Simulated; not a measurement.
# H_i (antibonding, by N) (−1) in a 54-atom cell of GaN (F-43m)

Aim: the structure, spin and electronic states of H_i (antibonding, by N) in GaN (F-43m) with charge −1. The model is a cell of 54 host atoms with 1 H put in.

Program: an electronic-structure code. Level of theory: plane-wave PAW DFT, r2SCAN; relaxation of all atoms of a supercell at fixed charge in a uniform background; PAW set soft_1. Results are calculated unless marked as measured.

The cell holds 55 atoms: 27 Ga, 27 N and 1 H. Its edges and angles: a = 9.542 Å, b = 9.542 Å, c = 9.542 Å, α = 60.0°, β = 60.0°, γ = 60.0°. It derives from GaN (space group F-43m). Nearest the centre at fractional (0.461, 0.284, 0.461): H55 at 0.00 Å, N28 at 1.03 Å, Ga29 at 1.88 Å, Ga45 at 1.88 Å, Ga27 at 1.88 Å, N40 at 2.41 Å, N24 at 2.41 Å, N22 at 2.41 Å. The cell carries charge −1.

As a file:

```xyz
55
Lattice="0.0000 6.7473 6.7473 6.7473 0.0000 6.7473 6.7473 6.7473 0.0000" Properties=species:S:1:pos:R:3 pbc="T T T"
Ga    0.0000    0.0000    0.0000
N     1.1245    1.1245    1.1245
Ga    2.2491    2.2491    0.0000
N     3.3736    3.3736    1.1245
Ga    4.4982    4.4982    0.0000
N     5.6227    5.6227    1.1245
Ga    2.2491    0.0000    2.2491
N     3.3736    1.1245    3.3736
Ga    4.4982    2.2491    2.2491
N     5.6227    3.3736    3.3736
Ga    6.7473    4.4982    2.2491
N     7.8718    5.6227    3.3736
Ga    4.4982    0.0000    4.4982
N     5.6227    1.1245    5.6227
Ga    6.7473    2.2491    4.4982
N     7.8718    3.3736    5.6227
Ga    8.9964    4.4982    4.4982
N    10.1209    5.6227    5.6227
Ga    0.0000    2.2491    2.2491
N     1.1245    3.3736    3.3736
Ga    2.2491    4.4982    2.2491
N     3.3736    5.6227    3.3736
Ga    4.4982    6.7473    2.2491
N     5.6227    7.8718    3.3736
Ga    2.2491    2.2491    4.4982
N     3.3736    3.3736    5.6227
Ga    4.4982    4.4982    4.4982
N     5.6227    5.6227    5.6227
Ga    6.7473    6.7473    4.4982
N     7.8718    7.8718    5.6227
Ga    4.4982    2.2491    6.7473
N     5.6227    3.3736    7.8718
Ga    6.7473    4.4982    6.7473
N     7.8718    5.6227    7.8718
Ga    8.9964    6.7473    6.7473
N    10.1209    7.8718    7.8718
Ga    0.0000    4.4982    4.4982
N     1.1245    5.6227    5.6227
Ga    2.2491    6.7473    4.4982
N     3.3736    7.8718    5.6227
Ga    4.4982    8.9964    4.4982
N     5.6227   10.1209    5.6227
Ga    2.2491    4.4982    6.7473
N     3.3736    5.6227    7.8718
Ga    4.4982    6.7473    6.7473
N     5.6227    7.8718    7.8718
Ga    6.7473    8.9964    6.7473
N     7.8718   10.1209    7.8718
Ga    4.4982    4.4982    8.9964
N     5.6227    5.6227   10.1209
Ga    6.7473    6.7473    8.9964
N     7.8718    7.8718   10.1209
Ga    8.9964    8.9964    8.9964
N    10.1209   10.1209   10.1209
H     5.0281    6.2174    5.0281
```

Screening for the image-charge correction: ε∞ = 6.00, ε0 = 10.56, computed on the host (DFPT, PBEsol, on the r2SCAN cell), and a cell off the functional's own equilibrium shifts the ionic part.

The cell's shortest repeat is 9.5 Å.

| Quantity | Value |
| --- | --- |
| charge | −1 |
| total moment | none, the run has no spin polarisation |
| energy gained in the first finished relaxation of this state as set up | 2.46 eV, from the start as set up |
| largest displacement from the places given at the start | 0.80 Å |
| neighbours of H55 | N 1.01, N 2.05, N 2.05, N 2.05, Ga 2.23, Ga 2.23, Ga 2.23 Å |

What this shows: At charge −1 the cell relaxes by 2.46 eV from its start (a figure that depends in part on that start) in its first finished relaxation; after the last one (r2SCAN) atoms stand up to 0.80 Å from the places given at the start. The energy fell by 2.458 eV from the randomly displaced start; against the sites as typed, N28 ends farthest off, by 0.80 Å, once the mean shift is taken out. H55 ends 0.77 Å from where it was put, so the defect's name tells the start alone. The character of the states at the filling edge was not obtained, because no run with that analysis finished for this charge. Limits: r2SCAN makes the gap too small and tends to spread out bound carriers.

Q: Write an input and a launch command for the first run that leads to these results.

A: The input that was run:

qm1.relax/input.yaml reads:

```yaml
crystal:
  lattice:
    - [0.0, 2.24909694, 2.24909694]
    - [2.24909694, 0.0, 2.24909694]
    - [2.24909694, 2.24909694, 0.0]
  atoms:
    - { symbol: Ga, position: [0.0, 0.0, 0.0] }
    - { symbol: "N", position: [0.25, 0.25, 0.25] }
  supercell: [3, 3, 3]
  defects:
    - { interstitial: { symbol: H, position: [0.460735, 0.284462, 0.460735] } }
total_charge: -1
basis:
  ecutwfc: 500
  xc_grid: 2
hamiltonian:
  xc: r2scan
  pseudopotentials: { kind: paw, paw: { folder: soft_1 } }
kpoints:
  mp_grid: { grid: [2, 2, 2], shift: [0.5, 0.5, 0.5] }
scf:
  occupations: { method: fixed }
  max_iter: 80
output:
  forces: true
  charged_corrections:
    epsilon: 6.0
    static_epsilon: 10.56
    defect_position: [0.460735, 0.284462, 0.460735]
relax:
  f_tol: 0.02
  max_steps: 60
  random_displacement: { amplitude: 0.05, seed: 86 }
checkpoint:
  write: "../qm1.relax.run"
  compress: false
  write_wavefunctions: false
  write_every: 100000
```

Started as:

```console
$ dft run input.yaml --threads 8 --pin off --max-ram 18841MiB --backend cpu --events-out ev --progress --plain --runs-dir out
```

Run time: 6 min on 8 threads of Arm Neoverse V1, shared host (relaxation of atoms, r2SCAN, Ga27HN27, 55 atoms, charge -1, k-mesh 2×2×2, cutoff 500 eV).

[Logs are printed without paths, hosts, clocks, repeated set-up lines and the standing remarks that a program may print on its own settings, such as how far it seeks lower states.]

[Hosts, paths, dates, database ids (printed as entryN), source tags and the programs' standing remarks are cut or masked in the printed files.]

[A defect's name tells the site on which it was built; relaxed atoms can leave that site.]

[For some hosts the program warned that the k-mesh of the response run may be too coarse for force constants and the static dielectric constant; such warnings are not shown here.]
